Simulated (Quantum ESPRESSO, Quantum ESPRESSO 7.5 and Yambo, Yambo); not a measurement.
# WSe2: G0W0 with Yambo, start to end

Wanted: ground state, empty states, screening and self-energy for WSe2.

Main program and level: Quantum ESPRESSO 7.5 and Yambo 5.3.0; PBE and many-body steps on it, plane waves.

**1. The starting structure**

The cell holds 3 atoms: 1 W and 2 Se. Cell: a = 3.322 Å, b = 3.322 Å, c = 16.000 Å, α = 90.0°, β = 90.0°, γ = 120.0°. Vacuum lies along c.

The structure was relaxed with PBE. The runs that relaxed it are not among those shown. Spin-orbit coupling is left out unless a step names it.

**2. Ground state**

This step: Quantum ESPRESSO 7.5; DFT, PBE, plane waves, norm-conserving pseudopotentials.

The ground-state density comes first.

pw.in reads:

```
&control
  calculation = 'scf'
  prefix = 'x'
  outdir = 'o'
  pseudo_dir = 'pseudo'
/
&system
  ibrav = 0
  nat = 3
  ntyp = 2
  ecutwfc = 104.0
  nbnd = 36
  force_symmorphic = .true.
/
&electrons
  conv_thr = 1e-10
  electron_maxstep = 80
  mixing_beta = 0.5
/
ATOMIC_SPECIES
  W 183.84 W.upf
  Se 78.971 Se.upf
CELL_PARAMETERS angstrom
  3.3222560070 0.0000000002 0.0000000000
  -1.6611280037 2.8771580998 0.0000000000
  0.0000000000 0.0000000000 16.0000000000
ATOMIC_POSITIONS crystal
  W 0.3333333333 0.6666666667 0.5000000000
  Se 0.6666666667 0.3333333333 0.6049054834
  Se 0.6666666667 0.3333333333 0.3950945166
K_POINTS automatic
  12 12 1 0 0 0
```

On the command line:

```
$ OMP_NUM_THREADS=1 mpirun -n 8 pw.x -nk 8 -in pw.in > pw.out
```

What it wrote:

```text
Program PWSCF v.7.5 starts

     This program is part of the open-source Quantum ESPRESSO suite
     for quantum simulation of materials; please cite
         "P. Giannozzi et al., J. Phys.:Condens. Matter 21 395502 (2009);
         "P. Giannozzi et al., J. Phys.:Condens. Matter 29 465901 (2017);
         "P. Giannozzi et al., J. Chem. Phys. 152 154105 (2020);
     in publications or presentations arising from this work. More details at
     Message from routine setup:
     using ibrav=0 with symmetry is DISCOURAGED, use correct ibrav instead

     G-vector sticks info

     bravais-lattice index     =            0
     lattice parameter (alat)  =       6.2782  a.u.
     unit-cell volume          =    1032.0801 (a.u.)^3
     number of atoms/cell      =            3
     number of atomic types    =            2
     number of electrons       =        62.00
     number of Kohn-Sham states=           36
     kinetic-energy cutoff     =     104.0000  Ry
     charge density cutoff     =     416.0000  Ry
     scf convergence threshold =      1.0E-10
     mixing beta               =       0.5000
     number of iterations used =            8  plain     mixing
     Exchange-correlation= PBE
                           (   1   4   3   4   0   0   0)

     celldm(1)=   6.278154  celldm(2)=   0.000000  celldm(3)=   0.000000
     celldm(4)=   0.000000  celldm(5)=   0.000000  celldm(6)=   0.000000

     crystal axes: (cart. coord. in units of alat)
               a(1) = (   1.000000   0.000000   0.000000 )
               a(2) = (  -0.500000   0.866025   0.000000 )
               a(3) = (   0.000000   0.000000   4.816005 )

     reciprocal axes: (cart. coord. in units 2 pi/alat)
               b(1) = (  1.000000  0.577350 -0.000000 )
               b(2) = ( -0.000000  1.154701  0.000000 )
               b(3) = (  0.000000 -0.000000  0.207641 )
     Pseudo is Norm-conserving + core correction, Zval = 14.0
     Generated using ONCVPSP code by D. R. Hamann
     Using radial grid of 1396 points,  8 beta functions with:
     Pseudo is Norm-conserving + core correction, Zval = 24.0
     Generated using ONCVPSP code by D. R. Hamann
     Using radial grid of 1214 points,  6 beta functions with:
     W                14.00   183.84000     W ( 1.00)
     Se               24.00    78.97100     Se( 1.00)

     12 Sym. Ops. (no inversion) found

   Cartesian axes

     site n.     atom                  positions (alat units)
         1        W      tau(   1) = (  -0.0000000   0.5773503   2.4080023  )
         2        Se     tau(   2) = (   0.5000000   0.2886751   2.9132276  )
         3        Se     tau(   3) = (   0.5000000   0.2886751   1.9027770  )

     number of k points=    19
                       cart. coord. in units 2pi/alat
        k(    1) = (   0.0000000   0.0000000   0.0000000), wk =   0.0138889
        k(    2) = (  -0.0000000   0.0962250   0.0000000), wk =   0.0833333
        k(    3) = (  -0.0000000   0.1924501   0.0000000), wk =   0.0833333
        k(    4) = (  -0.0000000   0.2886751   0.0000000), wk =   0.0833333
        k(    5) = (  -0.0000000   0.3849002   0.0000000), wk =   0.0833333
        k(    6) = (  -0.0000000   0.4811252   0.0000000), wk =   0.0833333
        k(    7) = (   0.0000000  -0.5773503   0.0000000), wk =   0.0416667
        k(    8) = (   0.0833333   0.1443376   0.0000000), wk =   0.0833333
        k(    9) = (   0.0833333   0.2405626   0.0000000), wk =   0.1666667
        k(   10) = (   0.0833333   0.3367877   0.0000000), wk =   0.1666667
     [... 7 further rows ...]
        k(   18) = (   0.2500000   0.5292377   0.0000000), wk =   0.1666667
        k(   19) = (   0.3333333   0.5773503   0.0000000), wk =   0.0277778

     Dense  grid:   148031 G-vectors     FFT dimensions: (  45,  45, 200)

     Initial potential from superposition of free atoms

     starting charge      61.9993, renormalised to      62.0000
     Starting wfcs are   36 randomized atomic wfcs

     per-process dynamical memory:   127.2 Mb

     Self-consistent Calculation

     iteration #  1     ecut=   104.00 Ry     beta= 0.50

     Threshold (ethr) on eigenvalues was too large:
     Diagonalizing with lowered threshold

     total energy              =   -1504.86511596 Ry
     estimated scf accuracy    <       0.07276413 Ry

     iteration #  2     ecut=   104.00 Ry     beta= 0.50

     total energy              =   -1504.86793166 Ry
     estimated scf accuracy    <       0.03719397 Ry

     iteration #  3     ecut=   104.00 Ry     beta= 0.50

     total energy              =   -1504.87435313 Ry
     estimated scf accuracy    <       0.03833297 Ry

     iteration #  4     ecut=   104.00 Ry     beta= 0.50

     total energy              =   -1504.87933891 Ry
     estimated scf accuracy    <       0.00062106 Ry

     iteration #  5     ecut=   104.00 Ry     beta= 0.50

     total energy              =   -1504.87939128 Ry
     estimated scf accuracy    <       0.00006544 Ry

     iteration #  6     ecut=   104.00 Ry     beta= 0.50

     total energy              =   -1504.87940383 Ry
     estimated scf accuracy    <       0.00000539 Ry

     iteration #  7     ecut=   104.00 Ry     beta= 0.50

     total energy              =   -1504.87940461 Ry
     estimated scf accuracy    <       0.00000009 Ry

     iteration #  8     ecut=   104.00 Ry     beta= 0.50

     total energy              =   -1504.87940466 Ry
     estimated scf accuracy    <       0.00000005 Ry

     iteration #  9     ecut=   104.00 Ry     beta= 0.50

     total energy              =   -1504.87940467 Ry
     estimated scf accuracy    <          4.8E-09 Ry

     iteration # 10     ecut=   104.00 Ry     beta= 0.50

     End of self-consistent calculation

          k = 0.0000 0.0000 0.0000 ( 18441 PWs)   bands (ev):

  -205.5206-205.5206-145.0171-145.0171-145.0171-145.0171-144.9734-144.9734
   -71.7381 -45.2092 -45.2092 -45.2087 -45.2087 -45.1716 -45.1716 -45.1705
   -45.1705 -45.1573 -45.1552 -35.9525 -35.8447 -35.8447 -12.3191 -11.0921
    -3.7547   0.0315   0.0315   0.2174   1.1314   1.1314   2.0448   5.2558
     5.2558   5.4173   5.4173   6.3089

          k =-0.0000 0.0962 0.0000 ( 18457 PWs)   bands (ev):

  -205.5206-205.5206-145.0171-145.0171-145.0171-145.0171-144.9734-144.9734
   -71.7376 -45.2092 -45.2089 -45.2088 -45.2085 -45.1717 -45.1717 -45.1707
   -45.1706 -45.1571 -45.1551 -35.9497 -35.8588 -35.8480 -12.2189 -11.0416
    -3.6245  -0.2783  -0.0199   0.1286   0.9599   1.1739   2.0112   4.9843
     5.0231   5.2876   5.4326   6.5632

          k =-0.0000 0.1925 0.0000 ( 18451 PWs)   bands (ev):

  -205.5206-205.5206-145.0171-145.0171-145.0171-145.0171-144.9734-144.9734
   -71.7360 -45.2090 -45.2089 -45.2082 -45.2078 -45.1718 -45.1718 -45.1711
   -45.1706 -45.1568 -45.1547 -35.9419 -35.8971 -35.8569 -11.9319 -10.8973
    -3.2625  -1.0250  -0.5401   0.3972   0.5579   1.0395   1.8311   4.4408
     4.8413   4.9938   5.8299   6.9785

          k =-0.0000 0.2887 0.0000 ( 18472 PWs)   bands (ev):

     [... further k-points ...]

     highest occupied, lowest unoccupied level (ev):     2.3671    3.9104

!    total energy              =   -1504.87940467 Ry
     estimated scf accuracy    <          4.4E-11 Ry

     The total energy is the sum of the following terms:
     one-electron contribution =   -4347.46172875 Ry
     hartree contribution      =    2110.15754865 Ry
     xc contribution           =    -148.54710861 Ry
     ewald contribution        =     880.97188403 Ry

     convergence has been achieved in  10 iterations

     XML data file, charge density, pseudopotentials, collected wavefunctions

=------------------------------------------------------------------------------=
   JOB DONE.
=------------------------------------------------------------------------------=
```

Elapsed: 34 s, on 8 MPI ranks of Intel Xeon 6975P-C (Granite Rapids), shared host; peak memory 1.6 GiB.

This step gave:

```
total energy               : -20474.9274 eV
gap                        : 1.543 eV
k of the valence top       : 0.3333, 0.3333, 0
k of the conduction bottom : 0.3333, 0.3333, 0
least direct gap           : 1.543 eV
```

The gap is direct, at (0.333, 0.333, 0.000).

**3. Bands along the symmetry lines**

Levels along a band path, at the cheap level, show where the edges lie and whether the meshes to come will hold them.

pw.in reads:

```
&control
  calculation = 'bands'
  prefix = 'x'
  outdir = 'o'
  pseudo_dir = 'pseudo'
/
&system
  ibrav = 0
  nat = 3
  ntyp = 2
  ecutwfc = 104.0
  nbnd = 37
  force_symmorphic = .true.
/
&electrons
  conv_thr = 1e-9
  electron_maxstep = 80
  diago_full_acc = .true.
  diago_thr_init = 5e-6
/
ATOMIC_SPECIES
  W 183.84 W.upf
  Se 78.971 Se.upf
CELL_PARAMETERS angstrom
  3.3222560070 0.0000000002 0.0000000000
  -1.6611280037 2.8771580998 0.0000000000
  0.0000000000 0.0000000000 16.0000000000
ATOMIC_POSITIONS crystal
  W 0.3333333333 0.6666666667 0.5000000000
  Se 0.6666666667 0.3333333333 0.6049054834
  Se 0.6666666667 0.3333333333 0.3950945166
K_POINTS crystal
  25
  0.00000000 0.00000000 0.00000000 1
  0.06250000 0.00000000 0.00000000 1
  0.12500000 0.00000000 0.00000000 1
  0.18750000 0.00000000 0.00000000 1
  0.25000000 0.00000000 0.00000000 1
  0.31250000 0.00000000 0.00000000 1
  0.37500000 0.00000000 0.00000000 1
  0.43750000 0.00000000 0.00000000 1
  0.50000000 0.00000000 0.00000000 1
  0.47916667 0.04166667 0.00000000 1
  0.45833333 0.08333333 0.00000000 1
  0.43750000 0.12500000 0.00000000 1
  0.41666666 0.16666666 0.00000000 1
  0.39583333 0.20833333 0.00000000 1
  0.37500000 0.25000000 0.00000000 1
  0.35416666 0.29166666 0.00000000 1
  0.33333333 0.33333333 0.00000000 1
  0.29166666 0.29166666 0.00000000 1
  0.25000000 0.25000000 0.00000000 1
  0.20833333 0.20833333 0.00000000 1
  0.16666666 0.16666666 0.00000000 1
  0.12500000 0.12500000 0.00000000 1
  0.08333333 0.08333333 0.00000000 1
  0.04166667 0.04166667 0.00000000 1
  0.00000000 0.00000000 0.00000000 1
```

What it wrote:

```text
[banner, memory and clock lines left out]
Program PWSCF v.7.5 starts

     Atomic positions and unit cell read from directory:
     o/x.save/

     Message from routine setup:
     using ibrav=0 with symmetry is DISCOURAGED, use correct ibrav instead

     G-vector sticks info

     bravais-lattice index     =            0
     lattice parameter (alat)  =       6.2782  a.u.
     unit-cell volume          =    1032.0801 (a.u.)^3
     number of atoms/cell      =            3
     number of atomic types    =            2
     number of electrons       =        62.00
     number of Kohn-Sham states=           37
     kinetic-energy cutoff     =     104.0000  Ry
     charge density cutoff     =     416.0000  Ry
     Exchange-correlation= PBE
                           (   1   4   3   4   0   0   0)

     celldm(1)=   6.278154  celldm(2)=   0.000000  celldm(3)=   0.000000
     celldm(4)=   0.000000  celldm(5)=   0.000000  celldm(6)=   0.000000

     crystal axes: (cart. coord. in units of alat)
               a(1) = (   1.000000   0.000000   0.000000 )
               a(2) = (  -0.500000   0.866025   0.000000 )
               a(3) = (   0.000000   0.000000   4.816005 )

     reciprocal axes: (cart. coord. in units 2 pi/alat)
               b(1) = (  1.000000  0.577350 -0.000000 )
               b(2) = ( -0.000000  1.154701  0.000000 )
               b(3) = (  0.000000 -0.000000  0.207641 )
     Pseudo is Norm-conserving + core correction, Zval = 14.0
     Generated using ONCVPSP code by D. R. Hamann
     Using radial grid of 1396 points,  8 beta functions with:
     Pseudo is Norm-conserving + core correction, Zval = 24.0
     Generated using ONCVPSP code by D. R. Hamann
     Using radial grid of 1214 points,  6 beta functions with:
     W                14.00   183.84000     W ( 1.00)
     Se               24.00    78.97100     Se( 1.00)

     12 Sym. Ops. (no inversion) found

   Cartesian axes

     site n.     atom                  positions (alat units)
         1        W      tau(   1) = (  -0.0000000   0.5773503   2.4080023  )
         2        Se     tau(   2) = (   0.5000000   0.2886751   2.9132276  )
         3        Se     tau(   3) = (   0.5000000   0.2886751   1.9027770  )

     number of k points=    25
                       cart. coord. in units 2pi/alat
        k(    1) = (   0.0000000   0.0000000   0.0000000), wk =   0.0800000
        k(    2) = (   0.0625000   0.0360844   0.0000000), wk =   0.0800000
        k(    3) = (   0.1250000   0.0721688   0.0000000), wk =   0.0800000
[...]
[... 13 further rows ...]
        k(   24) = (   0.0416667   0.0721688   0.0000000), wk =   0.0800000
        k(   25) = (   0.0000000   0.0000000   0.0000000), wk =   0.0800000

     Dense  grid:   148031 G-vectors     FFT dimensions: (  45,  45, 200)

     The potential is recalculated from file :
     o/x.save/charge-density

     Starting wfcs are   36 randomized atomic wfcs +    1 random wfcs

     Band Structure Calculation

     End of band structure calculation

          k = 0.0000 0.0000 0.0000 ( 18441 PWs)   bands (ev):

  -205.5206-205.5206-145.0171-145.0171-145.0171-145.0171-144.9735-144.9735
   -71.7381 -45.2093 -45.2093 -45.2088 -45.2088 -45.1717 -45.1717 -45.1706
   -45.1706 -45.1573 -45.1553 -35.9525 -35.8446 -35.8446 -12.3191 -11.0921
    -3.7547   0.0315   0.0315   0.2174   1.1314   1.1314   2.0448   5.2558
     5.2558   5.4173   5.4173   6.3089   7.2188

          k = 0.0625 0.0361 0.0000 ( 18453 PWs)   bands (ev):

  -205.5206-205.5206-145.0171-145.0171-145.0171-145.0171-144.9735-144.9735
[...]
5.1388   5.3420   5.3587   6.4761   7.4584

          k = 0.1250 0.0722 0.0000 ( 18465 PWs)   bands (ev):

  -205.5206-205.5206-145.0171-145.0171-145.0171-145.0171-144.9735-144.9735
[...]
4.8827   5.1498   5.6186   6.7545   7.3830

[...]
k = 0.0417 0.0722 0.0000 ( 18455 PWs)   bands (ev):

  -205.5206-205.5206-145.0171-145.0171-145.0171-145.0171-144.9735-144.9735
[...]
5.0705   5.3147   5.3939   6.5164   7.1837

          k = 0.0000 0.0000 0.0000 ( 18441 PWs)   bands (ev):

  -205.5206-205.5206-145.0171-145.0171-145.0171-145.0171-144.9735-144.9735
[...]
-45.1706 -45.1573 -45.1553 -35.9525 -35.8446 -35.8446 -12.3191 -11.0921
    -3.7547   0.0315   0.0315   0.2174   1.1314   1.1314   2.0448   5.2558
     5.2558   5.4173   5.4173   6.3090   7.2187

     XML data file, pseudopotentials, collected wavefunctions
```

Elapsed: 10 s, on 8 MPI ranks; peak memory 1.3 GiB; 80 s of CPU time.

Numbers from this step:

| Item | Value |
| --- | --- |
| gap | 1.543 eV |
| k of the valence top | 0.3333, 0.3333, 0 |
| k of the conduction bottom | 0.3333, 0.3333, 0 |
| least direct gap | 1.543 eV |

The gap is 1.543 eV, as in the run before at this level.

The electronic bands at the labelled points (eV, zero at the top of the highest filled band):

```
  point  band 28  band 29  band 30  band 31  band 32  band 33  band 34  band 35
      Γ    -2.15    -1.24    -1.24    -0.32     2.89     2.89     3.05     3.05
halfway    -2.26    -1.66    -1.60    -0.92     1.92     2.35     2.72     3.86
      M    -2.96    -2.13    -0.98    -0.95     2.34     2.71     3.67     4.33
halfway    -3.22    -2.70    -2.14    -0.38     2.12     2.96     3.32     4.27
      K    -3.73    -3.25    -2.33     0.00     1.54     2.82     3.44     4.83
halfway    -3.13    -2.00    -1.32    -0.79     1.68     2.40     2.53     4.14
      Γ    -2.15    -1.24    -1.24    -0.32     2.89     2.89     3.05     3.05
```

[end of part 1 of 3]

[Paths, hosts, dates, memory and timing lines, banners, echoed tables and standing remarks are left out of the program output.]

[Logs are printed without paths, hosts, clocks, repeated set-up lines and the standing remarks that a program may print on its own settings, such as how far it seeks lower states.]

[Runs of the session that timed out or met a known fault of the program may be left out.]

[Hosts, paths, dates, database ids (printed as entryN), source tags and the programs' standing remarks are cut or masked in the printed files.]
